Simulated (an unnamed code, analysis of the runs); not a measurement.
# Scatterers in a linear Au chain, part 6 of 6

Which defect blocks the current most, and in which spin?

unnamed code; DFT PBEsol, plane waves, PAW; relaxation of a chain's period (the session's first sound run).

So far, conductance of the junction (G₀): step 5 (transmission, 13 atoms, spin collinear, start atoms) 0.857; step 8 (the open system, 15 atoms, spin none, start network) 0.586. Also absolute moment (μB): step 4 (relaxing the junction, 13 atoms, spin collinear, start atoms) 4.54; step 5 4.57; step 10 (relaxation of the scattering region, 13 atoms, spin collinear, start atoms) 10.3.

## Step 11: Transmission, 13 atoms, spin collinear, start atoms (run 2) (continued)

Level of this step: DFT PBEsol, plane waves, PAW; transmission of a junction in a chain (unnamed code).

The open channels of the lead by energy, zero at the Fermi level:

| energy (eV) | spin up | spin down |
| --- | --- | --- |
| -2.000 | 3 | 3 |
| -1.790 | 3 | 3 |
| -1.615 | 3 | 3 |
| -1.405 | 5 | 5 |
| -1.195 | 5 | 5 |
| -0.985 | 6 | 6 |
| -0.810 | 4 | 4 |
| -0.600 | 4 | 4 |
| -0.390 | 4 | 4 |
| -0.215 | 4 | 4 |
| -0.005 | 3 | 3 |
| 0.205 | 1 | 1 |
| 0.415 | 1 | 1 |
| 0.590 | 1 | 1 |
| 0.800 | 1 | 1 |
| 1.010 | 1 | 1 |
| 1.185 | 1 | 1 |
| 1.395 | 1 | 1 |
| 1.605 | 1 | 1 |
| 1.815 | 1 | 1 |

Projected DOS an atom over height of the atomic layer and energy from the Fermi level. Layers: Au Au Au Au Au Re Au Au Re Au Au Au Au (hydrogen named only where alone); broadened by a Gaussian of 0.15 eV, since few k-points sample the long cell.

Ten even steps from '0' (0.1 states/eV) to '9' (10.0 states/eV), each cell a mean:
```
0000070080000
0000010010000
0000000000000
0000000000000
0000000000000
1100000000001
2321000000123
2232110011222
1232121111232
4565111111355
8669111111866
6556232232755
3423524433424
0101818818101
1011427726110
1010214311010
1121301101021
2221302201012
1111102203211
0000112112100
0000000001000
0000000000000
```
Columns: height of the atomic layer (Å) from 0 to 30.9; rows upwards: energy from the Fermi level (eV) from -3.98 to 1.47.

Site moment by atom:

| atom | site moment (μB) |
| --- | --- |
| Au1 | 0.03 |
| Au2 | 0.02 |
| Au3 | 0.00 |
| Au4 | 0.02 |
| Au5 | 0.17 |
| Re6 | 3.16 |
| Au7 | 0.14 |
| Au8 | -0.14 |
| Re9 | -3.15 |
| Au10 | -0.16 |
| Au11 | 0.00 |
| Au12 | 0.04 |
| Au13 | 0.04 |

The conductance is 0.731 G₀, with 3 spin-up and 3 spin-down channels open in the lead. The lead's Hamiltonian steps by 42.7 meV, which the program calls too much for a lead.

## Step 12: Landauer integrals, 13 atoms

This step: Landauer integrals over the computed T(E), interpolated linearly between its energies (analysis of the runs above).

Numbers from this step:

```
conductance at 300 K, interpolated from T(E) : 0.7315 G₀
thermopower at 300 K                         : -0.2983 μV/K
Lorenz number over L0                        : 1.006
spin polarisation of the transmission        : -0.2236 %
```

T(E) held rigid; rough near sharp steps of T(E). The conductance at 300 K by shift of the leads' level:

| shift of the leads' level (eV) | conductance at 300 K (G₀) |
| --- | --- |
| -1.6 | 0.183 |
| -1.4 | 0.0774 |
| -1.2 | 0.271 |
| -1.0 | 0.764 |
| -0.8 | 0.899 |
| -0.6 | 0.917 |
| -0.4 | 0.802 |
| -0.2 | 0.779 |
| 0.0 | 0.732 |
| 0.2 | 0.743 |
| 0.4 | 0.749 |
| 0.6 | 0.758 |
| 0.8 | 0.777 |
| 1.0 | 0.807 |
| 1.2 | 0.850 |
| 1.4 | 0.778 |
| 1.6 | 0.903 |

T(E) held rigid; rough near sharp steps of T(E). Table of thermopower at 300 K by shift of the leads' level:

shift of the leads' level (eV), thermopower at 300 K (μV/K) and a bar from the least value:
```
     -1.6        -50 ###################
     -1.4        -67 ###############
     -1.2       -147 
     -1.0          8 ##############################
     -0.8        -13 ##########################
     -0.6          5 ##############################
     -0.4          3 #############################
     -0.2          2 #############################
      0.0          0 ############################
      0.2          0 ############################
      0.4          0 ############################
      0.6         -1 ############################
      0.8         -1 ############################
      1.0         -2 ############################
      1.2         -2 ############################
      1.4        -10 ###########################
      1.6         -2 ############################
```

The two levels move by half the bias each and T(E) is held rigid. The current from the zero-bias T(E) by bias:

| bias (V) | current from the zero-bias T(E) (μA) |
| --- | --- |
| 0.000 | 0 |
| 0.100 | 5.67 |
| 0.200 | 11.4 |
| 0.300 | 17.1 |
| 0.400 | 23.0 |
| 0.500 | 28.9 |
| 0.600 | 34.9 |
| 0.700 | 40.8 |
| 0.800 | 46.8 |
| 0.900 | 52.8 |
| 1.000 | 59.0 |
| 1.100 | 65.2 |
| 1.200 | 71.7 |
| 1.300 | 78.2 |
| 1.400 | 84.9 |
| 1.500 | 91.7 |
| 1.600 | 98.3 |
| 1.700 | 105 |
| 1.800 | 111 |
| 1.900 | 116 |
| 2.000 | 122 |

The thermopower is -0.298 μV/K. The Lorenz ratio is 1.01, where the Wiedemann-Franz law gives 1. Moving the level by up to 0.1 eV either way gives -0.62 to 3.1 μV/K.

## Step 13: What came out

```
conductance of the perfect wire                     : 1.85 G₀
conductance, one Au replaced by Fe                  : 0.857 G₀
thermopower, one Au replaced by Fe                  : 1.13 μV/K
conductance, SS set into the chain                  : 0.586 G₀
thermopower, SS set into the chain                  : 11.2 μV/K
conductance, two Au replaced by Re, 3 periods apart : 0.731 G₀
thermopower, two Au replaced by Re, 3 periods apart : -0.298 μV/K
```

What this shows: Summed over the computed window, 32 % of the lead's open channels pass the defect; the conductance at 300 K is 0.857 G₀. With one Au replaced by Fe, 45 % of the conductance of that run's own lead (1.89 G₀) is left. With SS set into the chain, 25 % of the conductance of that run's own lead (2.38 G₀) is left, but 32 % of the perfect wire's own run (1.85 G₀): the two leads differ, so the share is not well defined. With two Au replaced by Re, 3 periods apart, 27 % of the conductance of that run's own lead (2.75 G₀) is left, but 39 % of the perfect wire's own run (1.85 G₀): the two leads differ, so the share is not well defined. Transport is coherent and elastic here: the atoms are frozen, so scattering by vibrations plays no part. In 2 junction runs the lead taken from the cell conducts 2.38 G₀ to 2.75 G₀ against 1.85 G₀ for the perfect chain's own run, a sign of another magnetic state or a shifted level there. The free region is short: held atoms still bear up to 1.1 eV/Å after a relaxation. Spin-orbit coupling is left out, which matters for the bands of heavy atoms. No search over magnetic orders was made; another may lie lower. In 2 runs the program finds the step of the lead's Hamiltonian too large, so longer leads may change the transmission. One term of the program's error estimate for a conductance, of a junction or of the perfect wire, reaches 18 % in this session. A cell with an odd number of electrons ran without spin; a level of the scatterer near the Fermi level could split if spin were allowed. Conductances of a perfect chain off the multiples of half a G0 come from band edges within the thermal window; the square box also splits pairs of bands that an isolated chain keeps degenerate, which moves such edges. The lead's cell of one atom keeps the chain straight and evenly spaced; a zigzag or dimerised form may lie lower.

Measured cost of this study's runs, whether or not they are used above (unnamed code, cutoff 420 eV), all on 4 threads of Arm Neoverse V2, shared host:

| run | level | formula | atoms | k-mesh | wall time |
| --- | --- | --- | --- | --- | --- |
| cell relaxation | PBEsol, spin-polarised | Au | 1 | 1×1×32 | 3 s |
| SCF and transmission | PBEsol | Au | 1 | 1×1×32 | 7.5 s |
| relaxation of atoms | PBEsol, spin-polarised | FeAu12 | 13 | 1×1×2 | 85 s |
| SCF, transmission and DOS | PBEsol, spin-polarised | FeAu12 | 13 | 1×1×4 | 7 min |
| relaxation of atoms | PBEsol | Au13S2 | 15 | 1×1×2 | 82 s |
| SCF, transmission and DOS | PBEsol | Au13S2 | 15 | 1×1×4 | 60 s |
| relaxation of atoms | PBEsol, spin-polarised | Re2Au11 | 13 | 1×1×2 | 84 s |
| SCF, transmission and DOS | PBEsol, spin-polarised | Re2Au11 | 13 | 1×1×4 | 2.4 min |

[Logs are printed without paths, hosts, clocks, repeated set-up lines and the standing remarks that a program may print on its own settings, such as how far it seeks lower states.]

[Hosts, paths, dates, database ids (printed as entryN), source tags and the programs' standing remarks are cut or masked in the printed files.]
